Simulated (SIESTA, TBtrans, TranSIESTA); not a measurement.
# 11 atomic layers of Ge(001), Ge-terminated, between Au(100) leads (relaxed at zero bias, lead layers held): electron transport, part 3 of 4

Which level of theory is enough for the transmission of 11 atomic layers of Ge(001), Ge-terminated, between Au(100) leads (relaxed at zero bias, lead layers held)? The current runs along the third cell vector; the first and last atoms are layers of the leads.

SIESTA 5.4.2, TranSIESTA 5.4.2 and TBtrans 5.4.2; PBE, numerical atomic orbitals (DZP), PseudoDojo norm-conserving files converted to PSML; other levels are named step by step (the session's first sound run).

So far, transmission at the Fermi level: step 5 (T(E) at 0 V) 0.195. Also open channels of the lead: step 5 1.92.

**6. The junction at zero bias, case periodic cell**

This step: PBE, numerical atomic orbitals (DZP), PseudoDojo norm-conserving files converted to PSML; periodic run of the junction (SIESTA 5.4.2).

Changed here: periodic cell. A periodic run needs no contour and no self-energies in its cycle; at zero bias it agrees with the open one where the leads screen well.

Contents of DEV.fdf:

```
SystemLabel DEV
NumberOfAtoms 37
NumberOfSpecies 2
%block ChemicalSpeciesLabel
  1 79 Au
  2 32 Ge
%endblock ChemicalSpeciesLabel
LatticeConstant 1.0 Ang
%block LatticeVectors
  4.170000 0.000000 0.000000
  0.000000 4.170000 0.000000
  0.000000 0.000000 42.349891
%endblock LatticeVectors
AtomicCoordinatesFormat Ang
%block AtomicCoordinatesAndAtomicSpecies
  0.000000 0.000000 1.042500 1
  2.085000 2.085000 1.042500 1
  2.085000 0.000000 3.127500 1
  0.000000 2.085000 3.127500 1
  0.000000 0.000000 5.212500 1
  2.085000 2.085000 5.212500 1
  2.085000 0.000000 7.297500 1
  0.000000 2.085000 7.297500 1
  -0.000000 -0.000000 9.329517 1
  2.085000 2.085000 9.309681 1
  2.085000 -0.000000 11.250768 1
  0.000000 2.085000 11.518470 1
  -0.000000 0.000000 13.047672 2
  2.085000 -0.000000 14.511530 2
  2.085000 2.085000 15.929370 2
  0.000000 2.085000 17.332661 2
  -0.000000 0.000000 18.732707 2
  2.085000 -0.000000 20.132343 2
  2.085000 2.085000 21.532012 2
  0.000000 2.085000 22.932137 2
  0.000000 -0.000000 24.335911 2
  2.085000 -0.000000 25.754211 2
  2.085000 2.085000 27.218171 2
  2.085000 0.000000 29.015575 1
  -0.000000 2.085000 28.749526 1
  -0.000000 -0.000000 30.965356 1
  2.085000 2.085000 30.943736 1
  2.085000 0.000000 32.992094 1
  0.000000 2.085000 32.997615 1
  0.000000 0.000000 35.052391 1
  2.085000 2.085000 35.052391 1
  2.085000 0.000000 37.137391 1
  0.000000 2.085000 37.137391 1
  0.000000 0.000000 39.222391 1
  2.085000 2.085000 39.222391 1
  2.085000 0.000000 41.307391 1
  0.000000 2.085000 41.307391 1
%endblock AtomicCoordinatesAndAtomicSpecies
XC.Functional GGA
XC.Authors PBE
PAO.BasisSize DZP
PAO.EnergyShift 0.01 Ry
PAO.SplitNorm 0.15
Mesh.Cutoff 300 Ry
ElectronicTemperature 300 K
Spin non-polarized
MaxSCFIterations 200
SCF.MustConverge true
SCF.DM.Tolerance 0.0001
SCF.H.Tolerance 0.001 eV
SCF.Mixer.Method Pulay
SCF.Mixer.Weight 0.05
SCF.Mixer.History 10
WriteMullikenPop 1
%block kgrid.MonkhorstPack
  6 0 0 0.0
  0 6 0 0.0
  0 0 2 0.0
%endblock kgrid.MonkhorstPack
%block TS.Elecs
  Left
  Right
%endblock TS.Elecs
%block TS.Elec.Left
  HS ELEC.TSHS
  DM-init bulk
  chemical-potential Left
  semi-inf-direction -A3
  electrode-position 1
  bulk true
  Eta 0.0001 eV
  Out-of-core true
  tbt.Out-of-core false
%endblock TS.Elec.Left
%block TS.Elec.Right
  HS ELEC.TSHS
  DM-init bulk
  chemical-potential Right
  semi-inf-direction +A3
  electrode-position end -1
  bulk true
  Eta 0.0001 eV
  Out-of-core true
  tbt.Out-of-core false
%endblock TS.Elec.Right
%block TS.ChemPots
  Left
  Right
%endblock TS.ChemPots
%block TS.ChemPot.Left
  mu V/2
  contour.eq
    begin
      C-Left
      T-Left
    end
%endblock TS.ChemPot.Left
%block TS.Contour.C-Left
  part circle
  from -130.0 eV + V/2 to -10 kT + V/2
  points 40
  method g-legendre
%endblock TS.Contour.C-Left
%block TS.Contour.T-Left
  part tail
  from prev to inf
  points 10
  method g-fermi
%endblock TS.Contour.T-Left
%block TS.ChemPot.Right
  mu -V/2
  contour.eq
    begin
      C-Right
      T-Right
    end
%endblock TS.ChemPot.Right
%block TS.Contour.C-Right
  part circle
  from -130.0 eV - V/2 to -10 kT - V/2
  points 40
  method g-legendre
%endblock TS.Contour.C-Right
%block TS.Contour.T-Right
  part tail
  from prev to inf
  points 10
  method g-fermi
%endblock TS.Contour.T-Right
TS.Elecs.Neglect.Principal true
TS.Contours.Eq.Pole 2.5 eV
%block TS.Contours.nEq
  neq
%endblock TS.Contours.nEq
%block TS.Contour.nEq.neq
  part line
  from -|V|/2 - 5 kT to |V|/2 + 5 kT
  delta 0.02 eV
  method mid-rule
%endblock TS.Contour.nEq.neq
Diag.ParallelOverK true
SaveElectrostaticPotential true
DM.UseSaveDM true
SolutionMethod diagon
TS.HS.Save true
```

Run with:

```bash
$ OMP_NUM_THREADS=1 mpirun -n 4 siesta DEV.fdf > periodic.scf0.out
```

Log:

```text
[...]
initatomlists: Number of atoms, orbitals, and projectors:     37   692   848
siesta: k-grid: Number of k-points = 46
Attempting to read DM from file... Failed...
InitMesh: MESH = 48 x 48 x 450 = 1036800
[...]
iscf     Eharris(eV)        E_KS(eV)     FreeEng(eV)     dDmax    Ef(eV) dHmax(eV)
[...]
scf:   28  -131540.733082  -131540.733081  -131540.753839  0.000142 -2.300638  0.001675
   scf:   29  -131540.733085  -131540.733083  -131540.753840  0.000133 -2.300722  0.001020
   scf:   30  -131540.733085  -131540.733084  -131540.753841  0.000118 -2.300827  0.000715
   scf:   31  -131540.733084  -131540.733084  -131540.753841  0.000081 -2.300886  0.000389
[...]
SCF Convergence by DM+H criterion
max |DM_out - DM_in|         :     0.0000806440
max |H_out - H_in|      (eV) :     0.0003890393
SCF cycle converged after 31 iterations
siesta:         Total = -131540.733084
siesta:         Fermi =      -2.300886
Job completed
```

Elapsed: 9.3 min, on 4 MPI ranks of Arm Neoverse V1, shared host; peak memory 1.4 GiB.

Counted from each run's Fermi level, the end layer's on-site energies lie 0.019 eV from those of the bulk electrode, a small step on average.

**7. T(E) at 0 V, case periodic cell**

This step: PBE, numerical atomic orbitals (DZP), PseudoDojo norm-conserving files converted to PSML; Hamiltonian of the periodic cell between leads' self-energies (TBtrans 5.4.2).

Contents of TBT.fdf:

```
TS.Voltage 0 eV
TBT.HS DEV.TSHS
%block TBT.k
  12 0 0 0.0
  0 12 0 0.0
  0 0 1 0.0
%endblock TBT.k
%block TBT.Contour.line
  from -0.62 eV to 0.62 eV
  delta 0.04 eV
  method mid-rule
%endblock TBT.Contour.line
TBT.T.Bulk true
TBT.DOS.Gf true
TBT.T.Eig 0
TBT.Elecs.Eta 0.0001 eV
%include DEV.fdf
```

Run with:

```bash
$ OMP_NUM_THREADS=1 mpirun -n 4 tbtrans TBT.fdf > periodic.tbt0.out
```

Log:

```text
[set-up: chosen lines alone; mixer, timer, moment and ruler lines and repeats of a warning are left out throughout]
                           *  WELCOME TO TBtrans  *
reinit: Reading from file TBT.fdf
reinit: System Label: DEV
tbt: Number of transport k-points = 74
tbt: Electronic temperature (reference)             =  300.0000 K
tbt: No applied bias
tbt:           >> Electrodes <<
tbt: >> Left
tbt:   Chemical shift                               =    0.000000 eV
tbt:   Electronic temperature                       =  300.000000 K
[...]
tbt:   Electronic temperature                       =  300.000000 K
tbt:   Electrode self-energy imaginary Eta          =  0.1000E-03 eV
ts:              >> TBtrans contour <<
 Left principal cell is perfect!
 Right principal cell is perfect!
Region (21): [A]-device
  [ 9 -- 29 ]
  [ 1 -- 8 ]
  [ 9 -- 14 ]
  [ 30 -- 37 ]
  [ 23 -- 29 ]
Region (5): [TRI] device region
tbt: [memory] sum of electrode and sparse: 11.670 MB
tbt: Estimated file size of DEV.TBT.nc: 6.091 MB
[...]
Currents (ensure entire Fermi function window):
Left -> Right, V [V] / I [A]:  0.00000     V /  0.00000     A
Left -> Right, V [V] / P [W]:  0.00000     V /  0.00000     W
```

It took 4.1 min on 4 MPI ranks; peak memory 0.23 GiB.

One spin. Transmission against energy, zero at the Fermi level:

| energy (eV) | transmission |
| --- | --- |
| -0.600 | 0.166 |
| -0.560 | 0.151 |
| -0.520 | 0.135 |
| -0.480 | 0.127 |
| -0.440 | 0.128 |
| -0.400 | 0.125 |
| -0.360 | 0.127 |
| -0.320 | 0.136 |
| -0.280 | 0.148 |
| -0.240 | 0.158 |
| -0.200 | 0.165 |
| -0.160 | 0.171 |
| -0.120 | 0.173 |
| -0.080 | 0.177 |
| -0.040 | 0.183 |
| 0.000 | 0.193 |
| 0.040 | 0.214 |
| 0.080 | 0.223 |
| 0.120 | 0.223 |
| 0.160 | 0.221 |
| 0.200 | 0.219 |
| 0.240 | 0.215 |
| 0.280 | 0.222 |
| 0.320 | 0.223 |
| 0.360 | 0.225 |
| 0.400 | 0.228 |
| 0.440 | 0.232 |
| 0.480 | 0.237 |
| 0.520 | 0.243 |
| 0.560 | 0.261 |
| 0.600 | 0.256 |

The conductance is 0.197 G0, 1.3 % under that of the case PBE, DZP. Per area that is a resistance of 0.0114 Ω µm², or 10.2 fΩ m² once the contact resistance of the lead's 1.916 channels (thermal mean) is taken off.

**8. The junction at zero bias, case basis SZP, periodic cell**

This step: PBE, numerical atomic orbitals (SZP), PseudoDojo norm-conserving files converted to PSML; periodic run of the junction (SIESTA 5.4.2).

Changed here: basis SZP, periodic cell. A smaller basis is cheaper as a rule and a larger one more complete; the conductance shows what that is worth. The electrode was run again at this level first.

DEV.fdf, as its differences from that of step 6:

```diff
@@ -55,3 +55,3 @@
 XC.Authors PBE
-PAO.BasisSize DZP
+PAO.BasisSize SZP
 PAO.EnergyShift 0.01 Ry
```

Run with:

```bash
$ OMP_NUM_THREADS=1 mpirun -n 4 siesta DEV.fdf > szp.scf0.out
```

Log:

```text
[...]
initatomlists: Number of atoms, orbitals, and projectors:     37   492   848
siesta: k-grid: Number of k-points = 46
Attempting to read DM from file... Failed...
InitMesh: MESH = 48 x 48 x 450 = 1036800
[...]
iscf     Eharris(eV)        E_KS(eV)     FreeEng(eV)     dDmax    Ef(eV) dHmax(eV)
[...]
scf:   26  -131526.287081  -131526.287079  -131526.309826  0.000039 -2.298698  0.002150
   scf:   27  -131526.287084  -131526.287082  -131526.309828  0.000106 -2.298736  0.001587
   scf:   28  -131526.287085  -131526.287083  -131526.309829  0.000040 -2.298812  0.001449
   scf:   29  -131526.287083  -131526.287083  -131526.309829  0.000027 -2.298865  0.000728
[...]
SCF Convergence by DM+H criterion
max |DM_out - DM_in|         :     0.0000266061
max |H_out - H_in|      (eV) :     0.0007283266
SCF cycle converged after 29 iterations
siesta:         Total = -131526.287083
siesta:         Fermi =      -2.298865
Job completed
```

Elapsed: 3.7 min, on 4 MPI ranks; peak memory 1.2 GiB.

Counted from each run's Fermi level, the end layer's on-site energies lie 0.023 eV from those of the bulk electrode, a small step on average. The largest force on an atom between the electrode layers is 0.48 eV/Å.

**9. Transmission at zero bias, case basis SZP, periodic cell**

This step: PBE, numerical atomic orbitals (SZP), PseudoDojo norm-conserving files converted to PSML; Hamiltonian of the periodic cell between leads' self-energies (TBtrans 5.4.2).

TBT.fdf is that of step 7.

Run with:

```bash
$ OMP_NUM_THREADS=1 mpirun -n 4 tbtrans TBT.fdf > szp.tbt0.out
```

Log:

```text
[set-up: chosen lines alone; mixer, timer, moment and ruler lines and repeats of a warning are left out throughout]
                           *  WELCOME TO TBtrans  *
reinit: Reading from file TBT.fdf
reinit: System Label: DEV
tbt: Number of transport k-points = 74
tbt: Electronic temperature (reference)             =  300.0000 K
tbt: No applied bias
tbt:           >> Electrodes <<
tbt: >> Left
tbt:   Chemical shift                               =    0.000000 eV
tbt:   Electronic temperature                       =  300.000000 K
[...]
tbt:   Electronic temperature                       =  300.000000 K
tbt:   Electrode self-energy imaginary Eta          =  0.1000E-03 eV
ts:              >> TBtrans contour <<
 Left principal cell is perfect!
 Right principal cell is perfect!
Region (21): [A]-device
  [ 9 -- 29 ]
  [ 1 -- 8 ]
  [ 9 -- 14 ]
  [ 30 -- 37 ]
  [ 23 -- 29 ]
Region (5): [TRI] device region
tbt: [memory] sum of electrode and sparse: 7.261 MB
tbt: Estimated file size of DEV.TBT.nc: 4.340 MB
[...]
Currents (ensure entire Fermi function window):
Left -> Right, V [V] / I [A]:  0.00000     V /  0.00000     A
Left -> Right, V [V] / P [W]:  0.00000     V /  0.00000     W
```

Wall time 84 s (4 MPI ranks); peak memory 0.21 GiB.

One spin. Table of transmission by energy, zero at the Fermi level:

energy (eV), transmission and a bar from the least value:
```
   -0.600      0.160 ########
   -0.560      0.144 ####
   -0.480      0.126 
   -0.440      0.125 
   -0.360      0.128 #
   -0.320      0.139 ###
   -0.240      0.159 ########
   -0.200      0.164 #########
   -0.160      0.167 ##########
   -0.080      0.173 ###########
   -0.040      0.177 ############
    0.000      0.191 ###############
    0.040      0.206 ##################
    0.080      0.207 ###################
    0.160      0.205 ##################
    0.200      0.204 ##################
    0.240      0.202 #################
    0.320      0.211 ###################
    0.360      0.214 ####################
    0.440      0.223 ######################
    0.480      0.227 #######################
    0.560      0.258 ##############################
    0.600      0.240 ##########################
```

The conductance is 0.191 G0, 4.2 % under that of the case PBE, DZP. Per area that is a resistance of 0.0118 Ω µm², or 10.6 fΩ m² once the contact resistance of the lead's 1.885 channels (thermal mean) is taken off.

**10. Self-consistent junction, 0 V, case functional LDA, periodic cell**

This step: LDA, numerical atomic orbitals (DZP), PseudoDojo norm-conserving files converted to PSML; periodic run of the junction (SIESTA 5.4.2).

Changed here: functional LDA, periodic cell. The functional moves the levels of the channel against the Fermi level. The electrode was run again at this level first.

DEV.fdf, as its differences from that of step 8:

```diff
@@ -53,5 +53,5 @@
 %endblock AtomicCoordinatesAndAtomicSpecies
-XC.Functional GGA
-XC.Authors PBE
-PAO.BasisSize SZP
+XC.Functional LDA
+XC.Authors PW92
+PAO.BasisSize DZP
 PAO.EnergyShift 0.01 Ry
```

Run with:

```bash
$ OMP_NUM_THREADS=1 mpirun -n 4 siesta DEV.fdf > lda.scf0.out
```

Log:

```text
[...]
initatomlists: Number of atoms, orbitals, and projectors:     37   692   848
siesta: k-grid: Number of k-points = 46
Attempting to read DM from file... Failed...
InitMesh: MESH = 48 x 48 x 450 = 1036800
[...]
iscf     Eharris(eV)        E_KS(eV)     FreeEng(eV)     dDmax    Ef(eV) dHmax(eV)
[...]
scf:   25  -131055.848531  -131055.848523  -131055.869662  0.000152 -2.675277  0.003657
   scf:   26  -131055.848528  -131055.848525  -131055.869664  0.000070 -2.675339  0.002923
   scf:   27  -131055.848532  -131055.848529  -131055.869667  0.000139 -2.675391  0.001658
   scf:   28  -131055.848531  -131055.848530  -131055.869668  0.000089 -2.675482  0.000909
[...]
SCF Convergence by DM+H criterion
max |DM_out - DM_in|         :     0.0000885577
max |H_out - H_in|      (eV) :     0.0009085814
SCF cycle converged after 28 iterations
siesta:         Total = -131055.848530
siesta:         Fermi =      -2.675482
Job completed
```

Wall time 8.3 min (4 MPI ranks); peak memory 1.4 GiB.

Counted from each run's Fermi level, the end layer's on-site energies lie 0.020 eV from those of the bulk electrode, a small step on average. The largest force on an atom between the electrode layers is 0.41 eV/Å.

**11. T(E) at 0 V, case functional LDA, periodic cell**

This step: LDA, numerical atomic orbitals (DZP), PseudoDojo norm-conserving files converted to PSML; Hamiltonian of the periodic cell between leads' self-energies (TBtrans 5.4.2).

TBT.fdf is that of step 9.

Run with:

```bash
$ OMP_NUM_THREADS=1 mpirun -n 4 tbtrans TBT.fdf > lda.tbt0.out
```

Log:

```text
[set-up: chosen lines alone; mixer, timer, moment and ruler lines and repeats of a warning are left out throughout]
                           *  WELCOME TO TBtrans  *
reinit: Reading from file TBT.fdf
reinit: System Label: DEV
tbt: Number of transport k-points = 74
tbt: Electronic temperature (reference)             =  300.0000 K
tbt: No applied bias
tbt:           >> Electrodes <<
tbt: >> Left
tbt:   Chemical shift                               =    0.000000 eV
tbt:   Electronic temperature                       =  300.000000 K
[...]
tbt:   Chemical shift                               =    0.000000 eV
tbt:   Electronic temperature                       =  300.000000 K
tbt:   Electrode self-energy imaginary Eta          =  0.1000E-03 eV
ts:              >> TBtrans contour <<
 Left principal cell is perfect!
 Right principal cell is perfect!
Region (21): [A]-device
  [ 9 -- 29 ]
  [ 1 -- 8 ]
  [ 9 -- 14 ]
  [ 30 -- 37 ]
Region (5): [TRI] device region
tbt: [memory] sum of electrode and sparse: 11.614 MB
tbt: Estimated file size of DEV.TBT.nc: 6.091 MB
[...]
Currents (ensure entire Fermi function window):
Left -> Right, V [V] / I [A]:  0.00000     V /  0.00000     A
Left -> Right, V [V] / P [W]:  0.00000     V /  0.00000     W
```

The job ended after 4.1 min (4 MPI ranks; peak memory 0.23 GiB).

One spin. Transmission against energy, zero at the Fermi level:

| energy (eV) | transmission |
| --- | --- |
| -0.600 | 0.184 |
| -0.560 | 0.168 |
| -0.480 | 0.156 |
| -0.440 | 0.152 |
| -0.360 | 0.147 |
| -0.320 | 0.156 |
| -0.240 | 0.178 |
| -0.200 | 0.186 |
| -0.160 | 0.191 |
| -0.080 | 0.201 |
| -0.040 | 0.208 |
| 0.000 | 0.217 |
| 0.040 | 0.239 |
| 0.080 | 0.248 |
| 0.160 | 0.242 |
| 0.200 | 0.239 |
| 0.240 | 0.255 |
| 0.320 | 0.242 |
| 0.360 | 0.244 |
| 0.440 | 0.253 |
| 0.480 | 0.259 |
| 0.560 | 0.290 |
| 0.600 | 0.285 |

The conductance is 0.221 G0, 11 % over that of the case PBE, DZP. Per area that is a resistance of 0.0102 Ω µm², or 8.98 fΩ m² once the contact resistance of the lead's 1.908 channels (thermal mean) is taken off.

**12. The junction at zero bias**

This step: PBE, numerical atomic orbitals (DZP), PseudoDojo norm-conserving files converted to PSML; periodic run of the junction (SIESTA 5.4.2).

 The transverse mesh named in this case acts in the transmission step alone.

DEV.fdf, as its differences from that of step 10:

```diff
@@ -53,4 +53,4 @@
 %endblock AtomicCoordinatesAndAtomicSpecies
-XC.Functional LDA
-XC.Authors PW92
+XC.Functional GGA
+XC.Authors PBE
 PAO.BasisSize DZP
```

Run with:

```bash
$ OMP_NUM_THREADS=1 mpirun -n 4 siesta DEV.fdf > dense.scf0.out
```

Log:

```text
[...]
initatomlists: Number of atoms, orbitals, and projectors:     37   692   848
siesta: k-grid: Number of k-points = 46
Attempting to read DM from file... Failed...
InitMesh: MESH = 48 x 48 x 450 = 1036800
[...]
iscf     Eharris(eV)        E_KS(eV)     FreeEng(eV)     dDmax    Ef(eV) dHmax(eV)
[...]
scf:   28  -131540.733082  -131540.733081  -131540.753839  0.000142 -2.300638  0.001675
   scf:   29  -131540.733085  -131540.733083  -131540.753840  0.000133 -2.300722  0.001020
   scf:   30  -131540.733085  -131540.733084  -131540.753841  0.000118 -2.300827  0.000715
   scf:   31  -131540.733084  -131540.733084  -131540.753841  0.000081 -2.300886  0.000389
[...]
SCF Convergence by DM+H criterion
max |DM_out - DM_in|         :     0.0000806440
max |H_out - H_in|      (eV) :     0.0003890393
SCF cycle converged after 31 iterations
siesta:         Total = -131540.733084
siesta:         Fermi =      -2.300886
Job completed
```

The job ended after 9.3 min (4 MPI ranks; peak memory 1.4 GiB).

Counted from each run's Fermi level, the end layer's on-site energies lie 0.019 eV from those of the bulk electrode, a small step on average.

(Continued in part 4 of 4.)

[Logs are printed without paths, hosts, clocks, repeated set-up lines and the standing remarks that a program may print on its own settings, such as how far it seeks lower states.]

[Hosts, paths, dates, database ids (printed as entryN), source tags and the programs' standing remarks are cut or masked in the printed files.]

[The hand estimate by Mott's formula is printed only where it lies within 25 % of the full integral.]
